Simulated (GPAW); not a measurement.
# A GW run on HfS2 (1T monolayer) in GPAW, with inputs changed

A base run on HfS2 (1T monolayer), then changed inputs.

Calculated with GPAW 26.7.0; LDA and many-body steps on it, plane waves.

## 1. The structure

The cell holds 3 atoms: 1 Hf and 2 S. Cell: a = 3.565 Å, b = 3.565 Å, c = 14.300 Å, α = 90.0°, β = 90.0°, γ = 120.0°. Vacuum lies along c.

Coordinates:

```cif
data_structure
_symmetry_space_group_name_H-M 'P 1'
_symmetry_Int_Tables_number 1
_cell_length_a 3.5649
_cell_length_b 3.5649
_cell_length_c 14.3000
_cell_angle_alpha 90.000
_cell_angle_beta 90.000
_cell_angle_gamma 120.000
_cell_volume 157.39
loop_
_atom_site_label
_atom_site_type_symbol
_atom_site_fract_x
_atom_site_fract_y
_atom_site_fract_z
_atom_site_occupancy
Hf1 Hf 0.00000 0.00000 0.50000 1
S2 S 0.33333 0.66667 0.60063 1
S3 S 0.66667 0.33333 0.39937 1
```

The structure was relaxed with LDA. The runs that relaxed it are not among those shown. Spin-orbit coupling is left out unless a step names it.

## 2. Base

This step: GPAW 26.7.0; G0W0 on LDA, plane waves, PAW.

G0W0 replaces the xc potential by the self-energy, built once from these orbitals. Only a window of levels is corrected, while the sums run over the empty bands that the input names.

run.py reads:

```python
import json
import numpy as np
from gpaw.mpi import world
from gpaw.response.g0w0 import G0W0

gw = G0W0('full.gpw',
    filename='gw',
    kpts=[0, 18],
    bands=(10, 14),
    ecut=30,
    nbands=58,
    truncation='2D',
    integrate_gamma='sphere',
    q0_correction=True,
    frequencies={'type': 'nonlinear', 'domega0': 0.15, 'omega2': 15.0},
    eta=0.1,
    nblocksmax=True)
gw.calculate()
res = {mode: {k: v for k, v in r.items() if k != 'sigma_eskwn'}
       for mode, r in gw.all_results.items()}

if world.rank == 0:
    with open('result.json', 'w') as f:
        json.dump(res, f, default=lambda x: x.tolist())
```

Launch:

```
$ mpirun -n 16 gpaw python run.py
```

Numbers of over 12 decimals in the logs are rounded to 6 here.

What it wrote:

```text
Using integrator: PointIntegrator
NonLinearFrequencyDescriptor(from 0.000 to 87.934 eV, 172 points)
Nonperiodic BCs:  [False False  True]
Using integrator: PointIntegrator
NonLinearFrequencyDescriptor(from 0.000 to 87.934 eV, 172 points)
Nonperiodic BCs:  [False False  True]
Applying analytical 2D correction to W:
    Evaluating Gamma point contribution to W on a 13x13x1 grid
  ___  _ _ _
 |   || | | |
 | | || | | |
 |__ ||_____|
 |___|

BZ k-points: Symmetries present (total): 12

  [... matrices ...]
144 k-points: 12 x 12 x 1 Monkhorst-Pack grid + [1/24,1/24,0.000000]
19 k-points in the irreducible part of the Brillouin zone
       k-points in crystal coordinates                weights
   0:    -0.00000000   -0.00000000    0.00000000          1/144
   1:     0.08333333   -0.00000000    0.00000000          6/144
   2:     0.16666667   -0.08333333    0.00000000          6/144
   3:     0.16666667   -0.00000000    0.00000000          6/144
   4:     0.25000000   -0.08333333    0.00000000         12/144
   5:     0.25000000   -0.00000000    0.00000000          6/144
   6:     0.33333333   -0.16666667    0.00000000          6/144
   7:     0.33333333   -0.08333333    0.00000000         12/144
   8:     0.33333333   -0.00000000    0.00000000          6/144
   9:     0.33333333    0.33333333    0.00000000          2/144
          ...
  18:     0.50000000    0.50000000    0.00000000          3/144

Distributing spins, k-points and bands (1 x 2 x 4) over 2 processes
Number of blocks: 8

Quasi particle states:
k-points (IBZ indices): [0, 18]
Band range: (10, 14)
  [... matrices ...]
Computational parameters:
Plane wave cut-off: 30 eV
Number of bands: 58
Coulomb cutoff: 2D
Broadening: 0.1 eV

fxc modes: GW
Kernel: RPA
Using full-frequency real axis integration
Summing all q:

Calculating screened Coulomb potential
2D Coulomb truncation
NonLinearFrequencyDescriptor(from 0.000 to 87.934 eV, 172 points)
Removing empty qpoint cache files...

Calculating chi0 body with:
    Ground state adapter containing:
    Number of spins: 1
    Number of kpoints: 144
    Number of irreducible kpoints: 19
    Number of completely occupied states: 12
    Number of partially occupied states: 12
    Occupied states memory: 4.15283203125 M / cpu

    Linear response parametrization:
    q_c: [-2.0816681711721685e-17, -2.0816681711721685e-17, 0.0]
    Number of frequency points: 172
    Planewave cutoff: 30.0
    Number of bands: 58
    Number of planewaves: 67
    Broadening (eta): 0.1
    comm.size: 16
    kncomm.size: 2
    blockcomm.size: 8

    Memory estimate of potentially large arrays:
        chi0_wGG: 1.472679 M / cpu
Integrating chi0 body.

Symmetries of q_c:
    Direct symmetries (Uq -> q): 12
    Indirect symmetries (TUq -> q): 0
In total 12 allowed symmetries.

  [... matrices ...]
19 groups of equivalent kpoints. 86.805556% reduction.

Integral kind: spectral function
Integrating chi0 head and wings.

Symmetries of q_c:
    Direct symmetries (Uq -> q): 12
    Indirect symmetries (TUq -> q): 0
In total 12 allowed symmetries.

  [... matrices ...]
19 groups of equivalent kpoints. 86.805556% reduction.

Integral kind: spectral function wings

Calculating chi0 body with:
    Ground state adapter containing:
    Number of spins: 1
    Number of kpoints: 144
    Number of irreducible kpoints: 19
    Number of completely occupied states: 12
    Number of partially occupied states: 12
[... the further q-points ...]

Results:
f:      Occupation numbers
eps:     KS-eigenvalues [eV]
vxc:     KS vxc [eV]
exx:     Exact exchange [eV]
sigma:   Self-energies [eV]
dsigma:  Self-energy derivatives
Z:       Renormalization factors
qp:      QP-energies [eV]

k-point 0 (0): (-0.000, -0.000, 0.000)                GW
band       f     eps     vxc     exx   sigma  dsigma       Z      qp
                                                                   GW
  10   1.000  -1.554 -16.318 -18.199   2.036  -0.328   0.753  -1.437
  11   1.000  -1.554 -16.318 -18.199   2.036  -0.328   0.753  -1.437
  12   0.000   0.320 -16.456 -11.044  -3.091  -0.330   0.752   2.065
  13   0.000   0.320 -16.456 -11.044  -3.091  -0.330   0.752   2.065

k-point 1 (18): (0.500, 0.500, 0.000)                GW
band       f     eps     vxc     exx   sigma  dsigma       Z      qp
                                                                   GW
  10   1.000  -2.972 -14.999 -17.882   2.673  -0.389   0.720  -3.123
  11   1.000  -2.644 -15.852 -18.395   2.493  -0.353   0.739  -2.682
  12   0.000  -0.552 -15.035 -10.531  -2.501  -0.321   0.757   0.965
  13   0.000   2.553 -18.823 -12.014  -4.135  -0.310   0.763   4.594
```

Run time: 80 s. Hardware: 16 MPI ranks of Arm Neoverse V2, shared host; peak memory 4.8 GiB.

Numbers from this step:

```yaml
g0w0_gap_on_the_points_computed: 2.402 eV
least_direct_g0w0_gap_on_the_computed_points: 3.502 eV
z_at_the_valence_top: 0.7530
z_at_the_conduction_bottom: 0.7573
starting_gap_on_the_mesh: 1.002 eV
k_of_the_valence_top: 0, 0, 0
k_of_the_conduction_bottom: 0.5, 0.5, 0
```

The gap on the mesh goes from 1.00 eV to 2.40 eV, a correction of +1.40 eV.

## 3. Point off the mesh

Changes to run.py since step 2:

```diff
@@ -7,6 +7,6 @@
     filename='gw',
-    kpts=[0, 18],
+    kpts=[[0.137, 0.291, 0]],
     bands=(10, 14),
-    ecut=30,
-    nbands=58,
+    ecut=40,
+    nbands=90,
     truncation='2D',
```

Launch:

```
$ mpirun -n 16 gpaw python run.py
```

What it wrote:

```text

--- the script ended with ---
ValueError: Could not find k-point: [0.137, 0.291, 0]
```

Run time: 13 s. Hardware: 16 MPI ranks; peak memory 2.8 GiB.

The run stopped with an error after 13 s.

The program's words: ValueError: Could not find k-point: [0.137, 0.291, 0]

The fault put into this input: point off the mesh.

## 4. The runs together

Times are wall times on 16 MPI ranks of Arm Neoverse V2, shared host, good to a factor of about two.

| run | mesh | bands | screening cutoff (eV) | DFT gap (eV) | gap on the mesh (eV) | direct (eV) | time |
| --- | --- | --- | --- | --- | --- | --- | --- |
| base | 12×12×1 | 58 | 30 | 1.002 | 2.402 | 3.502 | 80 s |

## 5. Summary of results

```
base         : 2.402 eV
known limits : not at the basis limit; no spin-orbit coupling
```

In words: Bands and cutoff are finite, so the gap is not at the basis limit. The miss can reach some tenths of an eV and take either sign; the mesh is an error of its own. These stock PAW sets were not made for GW; the filled d or f shell of Hf lies in the frozen core, which bears on start and correction. In the G0W0 run levels were corrected at 2 k points alone, so a gap called «on the mesh» is the least over those, and an edge elsewhere would be missed. Mesh or cutoff lie under what a gap needs, so these runs test behaviour and cost; their gaps are not to be quoted. The many-body steps are scalar-relativistic: spin-orbit coupling is not in them.

[Paths, hosts, dates, memory and timing lines, banners, echoed tables and standing remarks are left out of the program output.]

[Logs are printed without paths, hosts, clocks, repeated set-up lines and the standing remarks that a program may print on its own settings, such as how far it seeks lower states.]

[Runs of the session that timed out or met a known fault of the program may be left out.]

[Hosts, paths, dates, database ids (printed as entryN), source tags and the programs' standing remarks are cut or masked in the printed files.]
